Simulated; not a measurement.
# Simulated STM of 1T-SrCl2, 2 layers, AA, part 2 of 2

Wanted: filled- and empty-state images of 1T-SrCl2, 2 layers, AA.

Plane-wave DFT, LDA, built-in PAW (the session's first sound run).

So far. Step 2 (Relaxing the slab): The lattice constant a goes from 4.008 to 4.314 Å.

### 3. Images and spectra (continued)

Band density in the ca plane at fractional y = 0.000, with atoms of Sr within 0.2 Å of it.

Ten steps, logarithmic in the rise over the least value, from '0' (0.00 × 1e-3 Å⁻³) to '9' (1.05 × 1e-3 Å⁻³), each cell a mean:
```
00000000000000112222225778864420134578876322
00000000000000123444443565434431244345664344
00000000000001134566664246534553455346533567
00000000000001245788886358855774677478735788
00000000000001246899997469976986798589846899
00000000000001346899997469976986798589846899
00000000000001246789987468866885687479745889
00000000000001235677775257744664566357634677
00000000000000123455553355423542344334543455
00000000000000122333324677654420134457775333
00000000000000112222125659975320134589856412
```
Columns run along c (16.0 Å, from fractional 0.05 to 0.68 of the cell), rows up along a (4.3 Å). Atoms in or near the plane, at fractional coordinates: Sr at (0.39, 0.00), Sr at (0.61, 0.00).

Band density in the ca plane at fractional y = 0.000, with atoms of Sr within 0.2 Å of it.

Values in units of 1e-3 Å⁻³, 6 rows by 16 columns, each cell a mean:
```
0.0 0.0 0.0 0.0 0.0 0.1 0.4 1.3 1.1 1.2 1.6 1.2 1.6 1.2 1.1 1.3
0.0 0.0 0.0 0.0 0.0 0.1 0.2 0.6 0.6 0.7 0.8 0.6 0.8 0.7 0.6 0.6
0.0 0.0 0.0 0.0 0.0 0.1 0.1 0.2 0.3 0.4 0.3 0.2 0.3 0.4 0.4 0.3
0.0 0.0 0.0 0.0 0.0 0.1 0.1 0.3 0.4 0.5 0.4 0.3 0.3 0.5 0.4 0.3
0.0 0.0 0.0 0.0 0.0 0.1 0.3 0.8 0.7 0.8 1.0 0.8 1.0 0.9 0.7 0.8
0.0 0.0 0.0 0.0 0.0 0.1 0.4 1.4 1.1 1.2 1.8 1.3 1.7 1.3 1.1 1.5
```
Columns run along c (16.0 Å, from fractional 0.05 to 0.68 of the cell), rows up along a (4.3 Å). Atoms in or near the plane, at fractional coordinates: Sr at (0.39, 0.00), Sr at (0.61, 0.00).

Band density in the ca plane at fractional y = 0.000, with atoms of Sr within 0.2 Å of it.

Values in units of 1e-3 Å⁻³, 6 rows by 16 columns, each cell a mean:
```
0.0 0.0 0.0 0.0 0.0 0.0 0.2 0.4 2.6 2.9 0.4 0.2 0.4 2.7 2.7 0.5
0.0 0.0 0.0 0.0 0.0 0.1 1.1 1.7 0.7 1.7 2.3 0.9 2.1 1.9 0.6 1.7
0.0 0.0 0.0 0.0 0.0 0.3 2.7 4.4 1.5 4.5 5.8 2.3 5.5 5.0 1.4 4.3
0.0 0.0 0.0 0.0 0.0 0.3 2.3 3.8 1.3 3.9 4.9 2.0 4.7 4.3 1.2 3.7
0.0 0.0 0.0 0.0 0.0 0.1 0.7 1.1 0.7 1.1 1.5 0.6 1.4 1.2 0.7 1.1
0.0 0.0 0.0 0.0 0.0 0.0 0.1 0.4 3.7 4.7 0.3 0.1 0.2 4.4 3.8 0.6
```
Columns run along c (16.0 Å, from fractional 0.05 to 0.68 of the cell), rows up along a (4.3 Å). Atoms in or near the plane, at fractional coordinates: Sr at (0.39, 0.00), Sr at (0.61, 0.00).

Over the biases and setpoints the corrugation runs from 0.031 to 1.1 Å.

### 4. Varying the input

A run with a changed input: it repeats the earlier run that gave the images with kpoints.mp_grid.grid from [18, 18, 1] to [5, 5, 1]; its output block differs too.

input.yaml reads:

```yaml
crystal:
  lattice:
    - [4.31416383, 0.0, 0.0]
    - [-2.157081915, 3.7361754728, 0.0]
    - [0.0, 0.0, 25.1382441833]
  atoms:
    - { symbol: Cl, position: [0.6666666667, 0.3333333333, 0.3381302186] }
    - { symbol: Sr, position: [0.0, 0.0, 0.3925029019] }
    - { symbol: Cl, position: [0.3333333333, 0.6666666667, 0.4469827938] }
    - { symbol: Cl, position: [0.6666666667, 0.3333333333, 0.5530172062] }
    - { symbol: Sr, position: [0.0, 0.0, 0.6074970981] }
    - { symbol: Cl, position: [0.3333333333, 0.6666666667, 0.6618697814] }
kpoints:
  mp_grid: { grid: [5, 5, 1] }
hamiltonian:
  xc: lda
scf:
  occupations: { method: fermi_dirac, width: 0.05 }
  convergence: { dr2_threshold: 1.0e-09 }
  n_extra_bands: 13
efield:
  axis: 3
  dipole_correction: true
  ramp_position: 0.97
  ramp_width: 0.06
output:
  band_densities: [{ e_range: [-2.0, 0] }, { e_range: [0, 2.0] }]
  write_potential: true
  write_density: true
  volumetric_format: npy
```

On the command line:

```sh
dft run input.yaml --threads 2 --pin off --max-ram 3072MiB --backend cpu --events-out ev --progress --plain --runs-dir out
```

Elapsed: 1.6 s, on 2 threads of AMD EPYC 9R45, shared host; peak memory 0.56 GiB.

| quantity | this run | earlier run | difference |
| --- | --- | --- | --- |
| ionisation energy, upper face (eV) | 7.979 | 7.953 | 0.026 |
| electron affinity, upper face (eV) | 2.622 | 2.622 | -4.2e-5 |
| gap on the k-mesh (eV) | 5.357 | 5.331 | 0.026 |

What moves beyond 0.01 in its unit (for the dipole 0.5 % and 5e-5 e·Å): gap on the k-mesh (+0.0261 eV) and ionisation energy, upper face (+0.026 eV).

The change shows in the results, which are not taken further.

### 5. Varying the input

Another changed input: it repeats the earlier run that gave the images with efield.ramp_width from 0.06 to 0.04, efield.dipole_correction from true to false and efield.amplitude to 0.1; its output block differs too.

Edit input.yaml of step 4 so:

```diff
@@ -13,3 +13,3 @@
 kpoints:
-  mp_grid: { grid: [5, 5, 1] }
+  mp_grid: { grid: [18, 18, 1] }
 hamiltonian:
@@ -22,5 +22,6 @@
   axis: 3
-  dipole_correction: true
+  dipole_correction: false
   ramp_position: 0.97
-  ramp_width: 0.06
+  ramp_width: 0.04
+  amplitude: 0.1
 output:
```

The job ended after 11 s (2 threads; peak memory 0.95 GiB; 22 s of CPU time).

```csv
quantity,this run,earlier run,difference
dipole along the normal (e·Å),0.08435,-4.02e-7,0.084
gap on the k-mesh (eV),5.254,5.331,-0.077
```

The applied field differs between the two, so the dipoles differ in any case.

With the dipole correction off, the periodic images add a field of their own to the typed one.

Besides the dipole, what moves beyond 0.01 in its unit (for the dipole 0.5 % and 5e-5 e·Å): gap on the k-mesh (-0.0771 eV).

These numbers are not those of the isolated slab.

### 6. Results

| Property | Result |
| --- | --- |
| ionisation energy, upper face | 7.95 eV |
| filled states, sample bias -2.8 V, setpoint the mean density at 2.5 Å | corrugation 1.1 Å, highest over Cl |
| filled states, sample bias -2.8 V, setpoint the mean density at 4 Å | corrugation 0.33 Å, highest over Cl |
| empty states, sample bias +2.8 V, setpoint the mean density at 2.5 Å | corrugation 0.21 Å, highest over Sr |
| empty states, sample bias +2.8 V, setpoint the mean density at 4 Å | corrugation 0.031 Å, highest over Sr |

**Reading.** The bright spots lie over Cl in the filled states and over Sr in the empty states, with corrugations from 0.031 to 1.1 Å. Filled states show Cl and empty states show Sr: the contrast follows the local density of states, not the height of the atoms alone. Between 3 and 5 Å the density falls as exp(−2κz) with κ from 0.79 to 1.46 Å⁻¹, so the current drops by a factor of 4.9 to 19 per ångström. Biases count from the Fermi level of the run, which lies in the gap, so windows that don't reach a band edge give no image. The Tersoff-Hamann model takes an s-wave tip and leaves out forces between tip and sample. Images nearer than 3 Å are at the edge of what it can describe. Spin-orbit coupling is left out.

[Logs are printed without paths, hosts, clocks, repeated set-up lines and the standing remarks that a program may print on its own settings, such as how far it seeks lower states.]

[Hosts, paths, dates, database ids (printed as entryN), source tags and the programs' standing remarks are cut or masked in the printed files.]
